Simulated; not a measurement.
# Ca on Os(0001): change of the work function, part 5 of 6

Aim: the work function of Os(0001) at several coverages of Ca (fcc site), and the dipole that each adsorbate carries.

Plane-wave DFT, PBE, built-in PAW.

So far, work function, upper face (eV): step 2 (the clean slab) 5.36; step 3 (adsorbate added, k-mesh 5×5×1, coverage 0.111 ML) 2.41; step 4 (adsorbate added, k-mesh 7×7×1, coverage 0.25 ML) 2.12; step 6 (the slab at 0.25 ML, atoms frozen) 2.12; step 7 (the substrate of the 0.25 ML cell alone) 5.36.

### 10. The same run with other settings

This step: plane-wave DFT, PBE, built-in PAW.

System of this step: Ca/Os(0001). The cell holds 17 atoms: 16 Os and 1 Ca. Cell: a = 5.480 Å, b = 5.480 Å, c = 27.416 Å, α = 90.0°, β = 90.0°, γ = 60.0°. Vacuum lies along c.

A run with a changed input: it repeats the earlier run at 0.25 ML with scf.occupations.method from fermi_dirac to cold and scf.occupations.width from 0.1 to 0.01; its output block differs too.

The input, input.yaml:

```yaml
crystal:
  lattice:
    - [5.48, 0.0, 0.0]
    - [2.74, 4.7458192128, 0.0]
    - [0.0, 0.0, 27.4162575357]
  atoms:
    - { symbol: Os, position: [0.3333333333, 0.3333333333, 0.3282723759] }
    - { symbol: Os, position: [0.0, 0.0, 0.4071755594] }
    - { symbol: Os, position: [0.3333333333, 0.3333333333, 0.4866575711] }
    - { symbol: Os, position: [0.0, 0.0, 0.563605694] }
    - { symbol: Os, position: [0.3333333333, 0.8333333333, 0.3282723759] }
    - { symbol: Os, position: [0.0, 0.5, 0.4071755594] }
    - { symbol: Os, position: [0.3333333333, 0.8333333333, 0.4866575711] }
    - { symbol: Os, position: [0.0, 0.5, 0.563605694] }
    - { symbol: Os, position: [0.8333333333, 0.3333333333, 0.3282723759] }
    - { symbol: Os, position: [0.5, 0.0, 0.4071755594] }
    - { symbol: Os, position: [0.8333333333, 0.3333333333, 0.4866575711] }
    - { symbol: Os, position: [0.5, 0.0, 0.563605694] }
    - { symbol: Os, position: [0.8333333333, 0.8333333333, 0.3282723759] }
    - { symbol: Os, position: [0.5, 0.5, 0.4071755594] }
    - { symbol: Os, position: [0.8333333333, 0.8333333333, 0.4866575711] }
    - { symbol: Os, position: [0.5, 0.5, 0.563605694] }
    - { symbol: Ca, position: [0.1666666667, 0.1666666667, 0.6717276241] }
kpoints:
  mp_grid: { grid: [7, 7, 1] }
hamiltonian:
  xc: pbe
scf:
  occupations: { method: cold, width: 0.01 }
  convergence: { dr2_threshold: 1.0e-08 }
efield:
  axis: 3
  dipole_correction: true
  ramp_position: 0.97
  ramp_width: 0.06
relax:
  f_tol: 0.02
  max_steps: 60
  constraints: [{ sites: [0, 1, 4, 5, 8, 9, 12, 13] }]
output:
  bader: true
  dos: { projected: true, e_range: [-8, 4] }
  write_potential: true
  write_density: true
  volumetric_format: npy
```

Started as:

```console
dft run input.yaml --threads 4 --pin off --max-ram 12288MiB --backend cpu --events-out ev --progress --plain --runs-dir out
```

Numbers of over 12 decimals in the logs are rounded to 6 here.

The log of the run:

```text
[...]
Crystal: 17 atoms, lattice volume = 713.017 Å³
Basis set: ecut = 420 eV, 13873 PW (Γ), exchange–correlation on 80×80×384 points (8 copies of the dense FFT grid, shifted against one another)
Bands: 160, of which v1, the nominal top of the filled ones, is band 133 counted from 1 (132 counted from 0)
Symmetry: 6 space group operations
[...]
k-points: 8 of 49 (time reversal used)
[...]
SCF iter   1: F=—  HF=-183960.803640 eV  |F-HF|=—  |Δ(HF+E_count)|=         —  Δρ=8.42e-3  dr2=1.24e1  ethr=1.77e-3  p=0.470 e·Å  D=1.19e-1 V/Å  ΔV_dip=-3.27 eV  dr2_dipole=9.17e0  V_vac-E_F(+/−)=2.17/5.44 eV  ⟨swp⟩=9.9  Hψ=6600  notcnv=0  defer=29
[...]
SCF iter  18: F=-183960.651381 eV  HF=-183960.651381 eV  |F-HF|=2.50e-9  |Δ(HF+E_count)|=   2.82e-9  S|Δr|=    0.00e0  Δρ=2.95e-7  dr2=3.34e-9  ethr=3.76e-12  p=0.329 e·Å  D=8.36e-2 V/Å  ΔV_dip=-2.29 eV  dr2_dipole=3.85e-10  V_vac-E_F(+/−)=3.02/5.31 eV  ⟨swp⟩=15.4  Hψ=8861  notcnv=0
SCF 1 converged in 18 iterations: F = -183960.651381 eV  dr2 = 3.34e-9
[...]
relax step   1: F+E_penalty+E_count = -183960.65138072 eV  Δ(F+E_penalty+E_count) = +0.000e0 eV  max|allowed force component| = 1.329e0 eV/Å  Δτ_max = 0.0000 Å  (18 SCF iters, accepted)
[...]
SCF iter  17: F=-183960.907713 eV  HF=-183960.907713 eV  |F-HF|=4.42e-9  |Δ(HF+E_count)|=   1.22e-9  S|Δr|=    0.00e0  Δρ=4.48e-7  dr2=7.11e-9  ethr=3.76e-12  p=0.368 e·Å  D=9.35e-2 V/Å  ΔV_dip=-2.56 eV  dr2_dipole=1.28e-10  V_vac-E_F(+/−)=2.74/5.30 eV  ⟨swp⟩=8.1  Hψ=7367  notcnv=0
SCF 2 converged in 17 iterations: F = -183960.907713 eV  dr2 = 7.11e-9
[...]
relax step   2: F+E_penalty+E_count = -183960.90771280 eV  Δ(F+E_penalty+E_count) = -2.563e-1 eV  max|allowed force component| = 1.137e0 eV/Å  Δτ_max = 0.1964 Å  (17 SCF iters, accepted)
[...]
SCF iter  18: F=-183961.085698 eV  HF=-183961.085698 eV  |F-HF|=4.07e-9  |Δ(HF+E_count)|=  1.16e-10  S|Δr|=    0.00e0  Δρ=2.57e-7  dr2=8.07e-9  ethr=1.00e-12  p=0.442 e·Å  D=1.12e-1 V/Å  ΔV_dip=-3.07 eV  dr2_dipole=4.37e-9  V_vac-E_F(+/−)=2.24/5.31 eV  ⟨swp⟩=16.8  Hψ=8775  notcnv=0
SCF 3 converged in 18 iterations: F = -183961.085698 eV  dr2 = 8.07e-9
relax step   3: F+E_penalty+E_count = -183961.08569751 eV  Δ(F+E_penalty+E_count) = -1.780e-1 eV  max|allowed force component| = 5.162e-1 eV/Å  Δτ_max = 0.1950 Å  (18 SCF iters, accepted)
[...]
relax step   4: F+E_penalty+E_count = -183961.12871477 eV  Δ(F+E_penalty+E_count) = -4.302e-2 eV  max|allowed force component| = 2.240e-1 eV/Å  Δτ_max = 0.1968 Å  (12 SCF iters, accepted)
[...]
relax step   5: F+E_penalty+E_count = -183961.13535001 eV  Δ(F+E_penalty+E_count) = -6.635e-3 eV  max|allowed force component| = 4.872e-2 eV/Å  Δτ_max = 0.0395 Å  (16 SCF iters, accepted)
SCF iter   1: F=—  HF=-183961.134399 eV  |F-HF|=—  |Δ(HF+E_count)|=         —  Δρ=1.61e-4  dr2=7.69e-4  ethr=1.54e-5  p=0.516 e·Å  D=1.31e-1 V/Å  ΔV_dip=-3.59 eV  dr2_dipole=2.46e-4  V_vac-E_F(+/−)=1.71/5.30 eV  ⟨swp⟩=2.5  Hψ=1780  notcnv=0  defer=145
[...]
SCF iter   9: F=-183961.135622 eV  HF=-183961.135622 eV  |F-HF|=5.85e-9  |Δ(HF+E_count)|=   9.20e-9  S|Δr|=    0.00e0  Δρ=3.65e-7  dr2=7.56e-9  ethr=3.76e-12  p=0.516 e·Å  D=1.31e-1 V/Å  ΔV_dip=-3.59 eV  dr2_dipole=1.14e-9  V_vac-E_F(+/−)=1.71/5.30 eV  ⟨swp⟩=12.6  Hψ=8457  notcnv=0
SCF 6 converged in 9 iterations: F = -183961.135622 eV  dr2 = 7.56e-9
relax step   6: F+E_penalty+E_count = -183961.13562151 eV  Δ(F+E_penalty+E_count) = -2.715e-4 eV  max|allowed force component| = 7.647e-3 eV/Å  Δτ_max = 0.0036 Å  (9 SCF iters, accepted)
[...]
SCF converged after 9 iterations
Stability not checked: this state was not tested for a lower state beside it, because cold or Methfessel-Paxton smearing, or corrected tetrahedra, fill the levels in a way that the test cannot read (fill_not_monotonic; see scf.lower_state_search)
Free energy (F): -183961.135622 eV
[...]
Internal energy: -183961.134642 eV  (E = F + TS)
E sigma→0 (E₀):  -183961.135295 eV
Entropy (-TS):   -0.000980 eV (-0.058 meV/atom)
Fermi energy:    6.328761 eV
Dipole field:    D = 0.130987 V/Å  (p = 0.516140 e·Å, saw-weighted, corrected)
Work function:   Φ+ = 1.7093 eV   Φ− = 5.3005 eV
[...]
--- Forces (eV/Å), atoms counted from 1 ---
  atom   1  Os     0.01415716     0.00817364     0.60871112
  atom   2  Os     0.11557168     0.06672534    -0.57688078
  atom   3  Os    -0.00662271    -0.00382362     0.00219843
  atom   4  Os    -0.00160631    -0.00092740    -0.00056276
  atom   5  Os    -0.00000000    -0.01634728     0.60871112
  atom   6  Os     0.00000000    -0.13345068    -0.57688078
  atom   7  Os    -0.00000000     0.00764724     0.00219843
  atom   8  Os     0.00000000     0.00185481    -0.00056276
  atom   9  Os    -0.01415716     0.00817364     0.60871112
  atom  10  Os    -0.11557168     0.06672534    -0.57688078
  atom  11  Os     0.00662271    -0.00382362     0.00219843
  atom  12  Os     0.00160631    -0.00092740    -0.00056276
  atom  13  Os    -0.00000000     0.00000000     0.49615112
  atom  14  Os     0.00000000    -0.00000000    -0.59875486
  atom  15  Os    -0.00000000     0.00000000     0.00452424
  atom  16  Os     0.00000000    -0.00000000    -0.00016488
  atom  17  Ca    -0.00000000     0.00000000    -0.00211306
  max |Σ_I F_I| component: 4.06e-5 eV/Å
--- Band table (eV; the first three rows and the last of 8) ---
  k-point 0: bands = [... 129 lower, 6.6295, 6.6849, 6.6849, 7.1774, 7.1774, 7.3455, 7.4443, 7.4443, ... 23 higher]
  k-point 1: bands = [... 129 lower, 6.5160, 6.5453, 6.5821, 6.6679, 6.6955, 6.8010, 7.0597, 7.1235, ... 23 higher]
  k-point 2: bands = [... 129 lower, 6.0281, 6.0428, 6.2321, 6.3963, 6.4823, 6.5313, 6.7162, 6.8297, ... 23 higher]
  k-point 7: bands = [... 129 lower, 5.6286, 5.6745, 5.7794, 5.9373, 5.9606, 5.9787, 6.5869, 6.7389, ... 23 higher]
--- Relaxed structure (6 steps of the walk, 6 accepted, 0 SCFs on fresh bases) ---
  F+E_penalty+E_count = -183961.13562151 eV   max|allowed force component| = 7.647e-3 eV/Å
  atoms:
    - { symbol: Os, position: [0.333333, 0.333333, 0.328272] }
    - { symbol: Os, position: [2.66671216701714e-17, 2.6667121670171404e-17, 0.407176] }
    - { symbol: Os, position: [0.333643, 0.333643, 0.486316] }
    - { symbol: Os, position: [-0.00382847, -0.00382847, 0.563509] }
    - { symbol: Os, position: [0.333333, 0.833333, 0.328272] }
    - { symbol: Os, position: [0.0, 0.500000, 0.407176] }
    - { symbol: Os, position: [0.333643, 0.832713, 0.486316] }
    - { symbol: Os, position: [-0.00382847, 0.507657, 0.563509] }
    - { symbol: Os, position: [0.833333, 0.333333, 0.328272] }
    - { symbol: Os, position: [0.5, 2.6667121670171404e-17, 0.407176] }
    - { symbol: Os, position: [0.832713, 0.333643, 0.486316] }
    - { symbol: Os, position: [0.507657, -0.00382847, 0.563509] }
    - { symbol: Os, position: [0.833333, 0.833333, 0.328272] }
    - { symbol: Os, position: [0.500000, 0.500000, 0.407176] }
    - { symbol: Os, position: [0.833333, 0.833333, 0.485061] }
    - { symbol: Os, position: [0.500000, 0.500000, 0.564362] }
    - { symbol: Ca, position: [0.166667, 0.166667, 0.651643] }
--- Bader charges: 17 sites ---
  site symbol  charge [e]  shift [e]
     0     Os     -0.0733     0.0001
     1     Os      0.0696     0.0001
     2     Os      0.0543     0.0001
     3     Os     -0.3653     0.0002
     4     Os     -0.0733     0.0001
     5     Os      0.0696     0.0001
     6     Os      0.0543     0.0001
     7     Os     -0.3653     0.0002
     8     Os     -0.0732     0.0001
     9     Os      0.0696     0.0001
    10     Os      0.0543     0.0001
    11     Os     -0.3653     0.0002
    12     Os     -0.0722     0.0001
    13     Os      0.0706     0.0001
    14     Os      0.0716     0.0001
    15     Os     -0.2117     0.0001
    16     Ca      1.0858     0.0004
  estimated error of the sums over rays = 8.0e-4 e
```

The job ended after 3.7 min (4 threads of Arm Neoverse V2, shared host; peak memory 2.8 GiB; 14 min of CPU time).

The steps of the relaxation:

| step | energy less that of the first step (eV) | largest force component (eV/Å) |
| --- | --- | --- |
| 1 | 0.0000 | 1.3286 |
| 2 | -0.2563 | 1.1365 |
| 3 | -0.4343 | 0.5162 |
| 4 | -0.4773 | 0.2240 |
| 5 | -0.4840 | 0.0487 |
| 6 | -0.4842 | 0.0076 |

Forces are held to the 6 operations that the run works with; a distortion that breaks them can't arise in this run.

The atoms that moved most (Å):

| atom | dx | dy | dz | length |
| --- | --- | --- | --- | --- |
| Ca17 | 0.000 | 0.000 | -0.551 | 0.551 |
| Os15 | 0.000 | 0.000 | -0.044 | 0.044 |
| Os12 | 0.031 | -0.018 | -0.003 | 0.036 |
| Os8 | 0.000 | 0.036 | -0.003 | 0.036 |
| Os4 | -0.031 | -0.018 | -0.003 | 0.036 |
| Os16 | 0.000 | 0.000 | 0.021 | 0.021 |
| Os3 | 0.003 | 0.001 | -0.009 | 0.010 |
| Os11 | -0.003 | 0.001 | -0.009 | 0.010 |

Final coordinates:

```cif
data_structure
_symmetry_space_group_name_H-M 'P 1'
_symmetry_Int_Tables_number 1
_cell_length_a 5.4800
_cell_length_b 5.4800
_cell_length_c 27.4163
_cell_angle_alpha 90.000
_cell_angle_beta 90.000
_cell_angle_gamma 60.000
_cell_volume 713.02
loop_
_atom_site_label
_atom_site_type_symbol
_atom_site_fract_x
_atom_site_fract_y
_atom_site_fract_z
_atom_site_occupancy
Os1 Os 0.33333 0.33333 0.32827 1
Os2 Os 0.00000 0.00000 0.40718 1
Os3 Os 0.33364 0.33364 0.48632 1
Os4 Os 0.99617 0.99617 0.56351 1
Os5 Os 0.33333 0.83333 0.32827 1
Os6 Os 0.00000 0.50000 0.40718 1
Os7 Os 0.33364 0.83271 0.48632 1
Os8 Os 0.99617 0.50766 0.56351 1
Os9 Os 0.83333 0.33333 0.32827 1
Os10 Os 0.50000 0.00000 0.40718 1
Os11 Os 0.83271 0.33364 0.48632 1
Os12 Os 0.50766 0.99617 0.56351 1
Os13 Os 0.83333 0.83333 0.32827 1
Os14 Os 0.50000 0.50000 0.40718 1
Os15 Os 0.83333 0.83333 0.48506 1
Os16 Os 0.50000 0.50000 0.56436 1
Ca17 Ca 0.16667 0.16667 0.65164 1
```

Numbers from this step:

- energy at zero smearing: -183961.1353 eV
- work function, upper face: 1.709 eV
- work function, lower face: 5.301 eV
- dipole along the normal: 0.5161 e·Å
- step between the vacuum levels: -3.591 eV

The density of states has structure finer than the step of the table below, so its rows give means over 0.25 eV, whole bins alone (the curve runs from -8 to 1.95 eV). Peaks (eV: height): -4.960: 61.0, -4.570: 39.4, -2.590: 49.4, -2.440: 42.6, -1.950: 38.8, -1.680: 45.4, 1.380: 34.2.

The density of states by energy, zero at the Fermi level; means over each step:

| energy (eV) | density of states (states/eV a cell) |
| --- | --- |
| -7.75 | 1.93 |
| -7.50 | 7.43 |
| -7.25 | 9.25 |
| -7.00 | 12.5 |
| -6.75 | 12.5 |
| -6.50 | 13.5 |
| -6.25 | 14.9 |
| -6.00 | 16.7 |
| -5.75 | 13.8 |
| -5.50 | 9.99 |
| -5.25 | 13.8 |
| -5.00 | 23.3 |
| -4.75 | 12.0 |
| -4.50 | 21.1 |
| -4.25 | 16.0 |
| -4.00 | 6.64 |
| -3.75 | 17.6 |
| -3.50 | 20.1 |
| -3.25 | 22.9 |
| -3.00 | 17.0 |
| -2.75 | 23.4 |
| -2.50 | 37.6 |
| -2.25 | 22.8 |
| -2.00 | 22.8 |
| -1.75 | 24.1 |
| -1.50 | 15.1 |
| -1.25 | 10.9 |
| -1.00 | 13.0 |
| -0.75 | 14.6 |
| -0.50 | 18.8 |
| -0.25 | 13.7 |
| 0.00 | 14.0 |
| 0.25 | 17.8 |
| 0.50 | 17.2 |
| 0.75 | 17.6 |
| 1.00 | 11.2 |
| 1.25 | 22.5 |
| 1.50 | 25.2 |
| 1.75 | 24.7 |

Projected DOS per atom over height of the atomic layer and energy from the Fermi level. Layers: Os4 Os4 Os4 Os4 Ca from below.

Values in states/eV, 22 rows by 5 columns, each cell a mean:
```
1.07 1.59 1.58 0.91 0.13
1.40 1.20 1.17 1.21 0.19
0.92 0.83 0.62 0.59 0.42
1.10 0.70 0.77 1.19 0.61
1.00 0.55 0.58 0.98 0.43
1.42 0.77 0.76 1.29 0.30
0.95 0.54 0.53 0.80 0.17
0.91 0.72 0.74 0.88 0.31
1.70 1.11 1.07 1.46 0.41
2.38 1.29 1.38 2.08 0.24
1.43 1.11 1.19 1.84 0.18
1.36 1.23 1.23 1.49 0.11
1.01 1.16 1.09 1.22 0.09
0.57 0.79 0.73 0.56 0.03
1.03 1.05 1.01 1.01 0.02
0.98 1.21 1.16 1.06 0.01
0.60 0.73 0.74 0.67 0.01
0.99 1.17 1.07 0.91 0.02
0.49 1.20 1.30 0.61 0.02
0.46 1.14 1.18 0.55 0.02
0.29 0.82 0.87 0.34 0.02
0.10 0.22 0.21 0.13 0.01
```
Columns: height of the atomic layer (Å) from 9 to 17.9 (not evenly spaced); rows upwards: energy from the Fermi level (eV) from -7.96 to 1.95.

| quantity | this run | earlier run | difference |
| --- | --- | --- | --- |
| work function, upper face (eV) | 1.709 | 2.117 | -0.41 |
| work function, lower face (eV) | 5.301 | 5.365 | -0.065 |
| dipole along the normal (e·Å) | 0.5161 | 0.4669 | 0.049 |

What moves beyond 0.01 in its unit (for the dipole 0.5 % and 5e-5 e·Å): work function, upper face (-0.407 eV), dipole along the normal (+0.0492 e·Å) and work function, lower face (-0.0648 eV).

[end of part 5 of 6]

[Logs are printed without paths, hosts, clocks, repeated set-up lines and the standing remarks that a program may print on its own settings, such as how far it seeks lower states.]

[Hosts, paths, dates, database ids (printed as entryN), source tags and the programs' standing remarks are cut or masked in the printed files.]

[Maps of the electrostatic potential energy from the program leave out the sawtooth potential of an applied field or a dipole correction, so their vacuum need not be flat; planar profiles and work functions include it.]

[The density of states shown here was stored with 400 of the rows of the run's finer table, so its peaks can read low, often by over a quarter, or be missed, and its means over a window can be off by a tenth or more.]
